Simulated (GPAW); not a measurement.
# Magnetic state of 1 ML Co on Au(111), fcc site, 3 substrate layers from several starts, part 2 of 2

Wanted: the moments of 1 ML Co on Au(111), fcc site, 3 substrate layers and the energy of each order that was tried.

GPAW 26.7.0; PBE; plane waves with GPAW's PAW setups, scalar-relativistic.

So far. Step 2 (Start 1: ferro +): After 23 cycles the largest moment stands at 1.99 μB.

### 3. Run 2 (antiferro q=(0,1/2,0) +-)

Reversing part of the moments tests the sign of the couplings between them.

The cell is doubled to 8 atoms to hold this order. Its mesh is chosen so that both cells sample the same points.

Input file order2.py:

```python
import json
import numpy as np
from ase import Atoms
from ase.parallel import paropen, parprint
from gpaw import GPAW

atoms = Atoms(['Au', 'Au', 'Au', 'Au', 'Au', 'Au', 'Co', 'Co'],
    cell=[[2.877925, 0.0, 0.0],
         [-2.877924, 4.984712, 0.0],
         [0.0, 0.0, 20.813798]],
    scaled_positions=[[0.0, 0.0, 0.336315],
         [0.0, 0.5, 0.336315],
         [0.666667, 0.1666665, 0.449212],
         [0.666667, 0.6666665, 0.449212],
         [0.333333, 0.3333335, 0.562109],
         [0.333333, 0.8333335, 0.562109],
         [0.0, 0.0, 0.663685],
         [0.0, 0.5, 0.663685]],
    pbc=True,
    magmoms=[0.0, 0.0, 0.0, 0.0, 0.0, 0.0, 2.0, -2.0])
atoms.calc = GPAW(mode={'name': 'pw', 'ecut': 500},
    xc='PBE',
    kpts={'size': (14, 7, 1), 'gamma': True},
    occupations={'name': 'fermi-dirac', 'width': 0.05},
    convergence={'density': 1e-05, 'energy': 1e-05},
    maxiter=250,
    symmetry={'tolerance': 1e-4},
    txt='order2.txt')
e = atoms.get_potential_energy(force_consistent=True)
res = {'free_energy': e, 'energy_sigma0': atoms.get_potential_energy(), 'fermi_energy': atoms.calc.get_fermi_level()}
res['moments'] = atoms.get_magnetic_moments().tolist()
res['total'] = atoms.get_magnetic_moment()
parprint('site moments (muB):', np.round(res['moments'], 3))
parprint(f"total moment: {res['total']:.3f} muB")
parprint(f'free energy: {e:.6f} eV')
atoms.calc.write('order2.gpw')
with paropen('results.json', 'w') as f:
    json.dump(res, f)
```

Launch:

```
$ OMP_NUM_THREADS=1 mpirun -n 4 gpaw python order2.py > order2.log
```

Numbers of over 12 decimals in the logs are rounded to 6 here.

The program printed:

```text
site moments (muB): [ 1.000e-03 -1.000e-03  2.000e-03 -2.000e-03 -2.500e-02  2.500e-02
  1.863e+00 -1.863e+00]
total moment: -0.000 muB
free energy: -31.042512 eV

--- order2.txt ---
Input parameters:
  mode=PW(ecut=500),
  convergence={'density': 1e-05, 'energy': 1e-05},
  kpts=MonkhorstPack(size=(14, 7, 1), gamma=True),
  maxiter=250,
  occupations=Occupations(name='fermi-dirac', width=0.05),
  symmetry=Symmetry(tolerance=0.0001),
  xc=XC(name='PBE')

Diagonalizing LCAO Hamiltonian
Converting LCAO to pw mode

         Co
          ACo

            Au

             Au
               Au

         Au
           Au

Atoms  # Å, Bohr magnetons
|   | symbol |         x |        y |         z |    initial magnetic moments |
|---|--------|-----------|----------|-----------|-----------------------------|
| 0 |     Au |  0.000000 | 0.000000 |  6.999992 | ( 0.0000,  0.0000,  0.0000) |
| 1 |     Au | -1.438962 | 2.492356 |  6.999992 | ( 0.0000,  0.0000,  0.0000) |
| 2 |     Au |  1.438964 | 0.830785 |  9.349808 | ( 0.0000,  0.0000,  0.0000) |
| 3 |     Au |  0.000002 | 3.323141 |  9.349808 | ( 0.0000,  0.0000,  0.0000) |
| 4 |     Au | -0.000001 | 1.661571 | 11.699623 | ( 0.0000,  0.0000,  0.0000) |
| 5 |     Au | -1.438963 | 4.153927 | 11.699623 | ( 0.0000,  0.0000,  0.0000) |
| 6 |     Co |  0.000000 | 0.000000 | 13.813806 | ( 0.0000,  0.0000,  2.0000) |
| 7 |     Co | -1.438962 | 2.492356 | 13.813806 | ( 0.0000,  0.0000, -2.0000) |

Unit cell  # Å
| periodic |         x |        y |         z |   lengths |     angles |
|----------|-----------|----------|-----------|-----------|------------|
|      yes |  2.877925 | 0.000000 |  0.000000 |  2.877925 |  90.000000 |
|      yes | -2.877924 | 4.984712 |  0.000000 |  5.755849 |  90.000000 |
|      yes |  0.000000 | 0.000000 | 20.813798 | 20.813798 | 119.999993 |

Number of symmetries: 1

BZ-sampling:
  Number of BZ points: 98
  Number of IBZ points: 50

  Monkhorst-Pack size: [14, 7, 1]
  Monkhorst-Pack shift: [0.035714, 0.0, 0.0]

Plane wave coefficients: 7632
Cutoff: 500.0 eV

Spin-components: 2 (collinear spins)
Bands:           55
Projectors:      48
Spin-degeneracy: 1
Datatype:        complex128

Parallelization:
  kpt:    4
  domain: 1
  band:   1

Density:
  Valence electrons: 84.0
  Components: 2
  Grid points: [ 15  30 108]
  Charge: 0.0  # |e|

Potential:
  Grid points: [ 15  30 108]

[... setups left out ...]
Reference energy: -3175395.046467  # eV

eigensolver:
  PPCG
  Converge bands: occupied
  niter=2

density mixing:
  MSR1-Mixer
  Pratt-step length: 0.05
  Maximum mixing coefficient: 0.75
  Old densities: 10
  SVD Regularization: 0.005
  Good broyden scale: 1.0
  Trust region scale: 1.0
  Backstep threshold: 4.0
  History deletion threshold: 6.0
  Fourier metric: weight=20.0, sigma=0.015

occupation numbers:
  Fermi-Dirac:
    width: 0.0500  # eV

poisson solver:
  ecut: 4000.0  # eV

xc functional:
  name: PBE with 2 nearest neighbor stencil

convergence criteria:
- Maximum integral of absolute [dens]ity change: 1e-05 electrons / valence electron
- Maximum [total energy] change in last 3 cyles: 1e-05 eV / valence electron
- Maximum integral of absolute [eigenst]ate change: 4e-08 eV^2 / valence electron
maximum number of iterations: 250

SCF iterations
|iter     |      energy | eigst |  dens |  magmom |
|---------|-------------|-------|-------|---------|
|iter:   1|       0s |  -46.762113 | -0.03 |       |  +0.0000|
|iter:   2|      16s |  -51.113241 | -0.27 | -0.69 |  +0.0000|
|iter:   3|      31s |  -33.157613 | -0.78 | -0.66 |  +0.0000|
|iter:   4|      46s |  -32.336794 | -1.28 | -1.01 |  -0.0000|
|iter:   5|      62s |  -31.608297 | -2.15 | -1.12 |  -0.0000|
|iter:   6|      77s |  -31.295825 | -1.90 | -1.30 |  -0.0000|
|iter:   7|      93s |  -31.040903 | -2.07 | -1.36 |  +0.0000|
|iter:   8|     108s |  -30.942915 | -2.48 | -1.58 |  -0.0000|
|iter:   9|     123s |  -30.926366 | -2.97 | -1.77 |  +0.0000|
|iter:  10|     139s |  -30.938892 | -3.06 | -2.00 |  -0.0000|
[... 22 iterations left out ...]
|iter:  33|     491s |  -31.008365c| -6.28 | -3.89 |  +0.0000|
|iter:  34|     507s |  -31.008394c| -6.39 | -4.08 |  +0.0000|
|iter:  35|     522s |  -31.008383c| -6.42 | -4.11 |  +0.0000|
|iter:  36|     538s |  -31.008392c| -6.62 | -4.15 |  +0.0000|
|iter:  37|     553s |  -31.008378c| -6.69 | -4.22 |  +0.0000|
|iter:  38|     568s |  -31.008378c| -7.05 | -4.34 |  -0.0000|
|iter:  39|     583s |  -31.008367c| -7.05 | -4.55 |  +0.0000|
|iter:  40|     599s |  -31.008357c| -7.19 | -4.83 |  +0.0000|
|iter:  41|     613s |  -31.008356c| -7.63c| -4.90 |  +0.0000|
|iter:  42|     620s |  -31.008355c| -7.90c| -5.29c|  -0.0000|

Converged in 42 steps
Energy contributions relative to reference atoms: (reference = -3175395.046467)

Energy contributions:
  Kinetic:         -21.196287
  Coulomb:          15.969369
  Zero:              1.001315
  External:          0.000000
  Xc:              -26.748595
  Entropy:          -0.068314
  Spinorbit:         0.000000
  ----------------------------
  Free energy:     -31.042512
  Extrapolated:    -31.008355

dipole moment: (-17.539066, -30.354210, 0.084730)  # |e|*Ang

Total magnetic moment: (0.000000, 0.000000, -0.000001)

Local magnetic moments
|        x |        y |         z |
|----------|----------|-----------|
| 0.000000 | 0.000000 |  0.001387 |  # Au   0
| 0.000000 | 0.000000 | -0.001386 |  # Au   1
| 0.000000 | 0.000000 |  0.001556 |  # Au   2
| 0.000000 | 0.000000 | -0.001556 |  # Au   3
| 0.000000 | 0.000000 | -0.024713 |  # Au   4
| 0.000000 | 0.000000 |  0.024713 |  # Au   5
| 0.000000 | 0.000000 |  1.863315 |  # Co   6
| 0.000000 | 0.000000 | -1.863316 |  # Co   7

Fermi level: 1.454
Eigenvalues  # (at kpt = [0.000, 0.000, 0.000])
| band index |      eig [eV] | occ [0-1] |      eig [eV] | occ [0-1] |
|------------|---------------|-----------|---------------|-----------|
|          0 |        -7.968 |     1.000 |        -7.968 |     1.000 |
|        ... |               |           |               |           |
|         34 |        -0.379 |     1.000 |        -0.379 |     1.000 |
|         35 |        -0.273 |     1.000 |        -0.273 |     1.000 |
|         36 |        -0.105 |     1.000 |        -0.105 |     1.000 |
|         37 |        -0.057 |     1.000 |        -0.057 |     1.000 |
|         38 |         0.254 |     1.000 |         0.254 |     1.000 |
|         39 |         0.560 |     1.000 |         0.560 |     1.000 |
|         40 |         0.890 |     1.000 |         0.890 |     1.000 |
|         41 |         1.172 |     0.996 |         1.172 |     0.996 |
|         42 |         1.615 |     0.038 |         1.615 |     0.038 |
|         43 |         1.662 |     0.015 |         1.662 |     0.015 |
|         44 |         1.818 |     0.001 |         1.818 |     0.001 |
|         45 |         1.914 |     0.000 |         1.914 |     0.000 |
|         46 |         2.412 |     0.000 |         2.412 |     0.000 |
|         47 |         2.798 |     0.000 |         2.798 |     0.000 |
|         48 |         3.023 |     0.000 |         3.023 |     0.000 |
|         49 |         5.176 |     0.000 |         5.176 |     0.000 |
|        ... |               |           |               |           |
|         54 |         7.558 |     0.000 |         7.558 |     0.000 |

No gap
No difference between direct/indirect transitions
```

The job ended after 11 min (4 MPI ranks of Arm Neoverse V2, shared host; peak memory 1.9 GiB).

Spin moment in the augmentation sphere by atom:

| atom | spin moment in the augmentation sphere (μB) |
| --- | --- |
| Au1 | 0.00 |
| Au2 | 0.00 |
| Au3 | 0.00 |
| Au4 | 0.00 |
| Au5 | -0.02 |
| Au6 | 0.02 |
| Co7 | 1.86 |
| Co8 | -1.86 |

Numbers from this step:

- magnetization: 0 μB
- final state: antiferromagnetic

It lies 136 meV a seeded atom over the first start, and its largest moment is 1.86 μB against 1.99 μB.

### 4. Start 3: no spin polarisation

This run holds no moments, which gives a state to set the others against.

Input file nospin.py:

```python
import json
import numpy as np
from ase import Atoms
from ase.parallel import paropen, parprint
from gpaw import GPAW

atoms = Atoms(['Au', 'Au', 'Au', 'Co'],
    cell=[[2.877925, 0.0, 0.0],
         [-1.438962, 2.492356, 0.0],
         [0.0, 0.0, 20.813798]],
    scaled_positions=[[0.0, 0.0, 0.336315],
         [0.666667, 0.333333, 0.449212],
         [0.333333, 0.666667, 0.562109],
         [0.0, 0.0, 0.663685]],
    pbc=True)
atoms.calc = GPAW(mode={'name': 'pw', 'ecut': 500},
    xc='PBE',
    kpts={'size': (14, 14, 1), 'gamma': True},
    occupations={'name': 'fermi-dirac', 'width': 0.05},
    convergence={'density': 1e-05, 'energy': 1e-05},
    maxiter=250,
    symmetry={'tolerance': 1e-4},
    txt='nospin.txt')
e = atoms.get_potential_energy(force_consistent=True)
res = {'free_energy': e, 'energy_sigma0': atoms.get_potential_energy(), 'fermi_energy': atoms.calc.get_fermi_level()}
parprint(f'free energy: {e:.6f} eV')
atoms.calc.write('nospin.gpw')
with paropen('results.json', 'w') as f:
    json.dump(res, f)
```

Launch:

```
$ OMP_NUM_THREADS=1 mpirun -n 4 gpaw python nospin.py > nospin.log
```

The program printed:

```text
free energy: -15.154246 eV

--- nospin.txt ---
Input parameters:
  mode=PW(ecut=500),
  convergence={'density': 1e-05, 'energy': 1e-05},
  kpts=MonkhorstPack(size=(14, 14, 1), gamma=True),
  maxiter=250,
  occupations=Occupations(name='fermi-dirac', width=0.05),
  symmetry=Symmetry(tolerance=0.0001),
  xc=XC(name='PBE')

Diagonalizing LCAO Hamiltonian
Converting LCAO to pw mode

       Co

        Au

           Au

[...]
|          0 |        -8.100 |     2.000 |
|        ... |               |           |
|         14 |        -1.597 |     2.000 |
|         15 |        -1.597 |     2.000 |
|         16 |        -0.935 |     2.000 |
|         17 |        -0.935 |     2.000 |
[...]
|         26 |         6.008 |     0.000 |
|         27 |         7.640 |     0.000 |
|         28 |         7.885 |     0.000 |
|         29 |        10.276 |     0.000 |

No gap
No difference between direct/indirect transitions

[key lines of the parts left out:]
Free energy:     -15.154246
Converged in 20 steps
dipole moment: (-8.768201, -15.164705, 0.005642)  # |e|*Ang
Fermi level: 1.254
```

The job ended after 19 s (4 MPI ranks; peak memory 0.82 GiB).

Read from the output:

| Quantity | Value |
| --- | --- |
| final state | non-magnetic (no spin polarisation) |

It lies 503 meV a seeded atom over the first start.

### 5. Ranking

These are free energies at a smearing of 0.05 eV, so its entropy term is in the differences. They are divided by the number of seeded atoms, so that cells of unlike size compare. Wavevectors q in the names are fractions of the reciprocal vectors of the first run's cell.

Orders:

| start | final state | typed order kept | energy over the lowest (meV a seeded atom) | largest site moment (μB) | net moment (μB a primitive cell) | mesh matched | CPU time (s) |
| --- | --- | --- | --- | --- | --- | --- | --- |
| ferro + | ferromagnetic | yes | 0 | 1.986 | 2.011 | yes | 174.7 |
| antiferro q=(0,1/2,0) +- | antiferromagnetic | yes | 136 | 1.863 | 0 | yes | 2569 |
| no spin polarisation | non-magnetic | - | 503 | 0 | 0 | yes | 75.84 |

### 6. What came out

- lowest state found: ferromagnetic (typed ferro +)
- largest site moment: 1.99 μB
- next state: antiferromagnetic, 136 meV a seeded atom higher
- energy gained by spin polarisation: 503 meV a seeded atom

In words: The lowest state found is ferromagnetic, reached from the start ferro +, with moments up to 1.99 μB. The next state costs 136 meV a seeded atom. This is the lowest of 3 finished starts, no proof of the ground state.

[Logs and program files are shortened in this print: banners, set-up blocks, solver, clock and traceback lines can be left out without a mark of their own.]

[Logs are printed without paths, hosts, clocks, repeated set-up lines and the standing remarks that a program may print on its own settings, such as how far it seeks lower states.]

[Hosts, paths, dates, database ids (printed as entryN), source tags and the programs' standing remarks are cut or masked in the printed files.]

[Where a cell is said to come from a database of computed structures, the database is the Materials Project.]
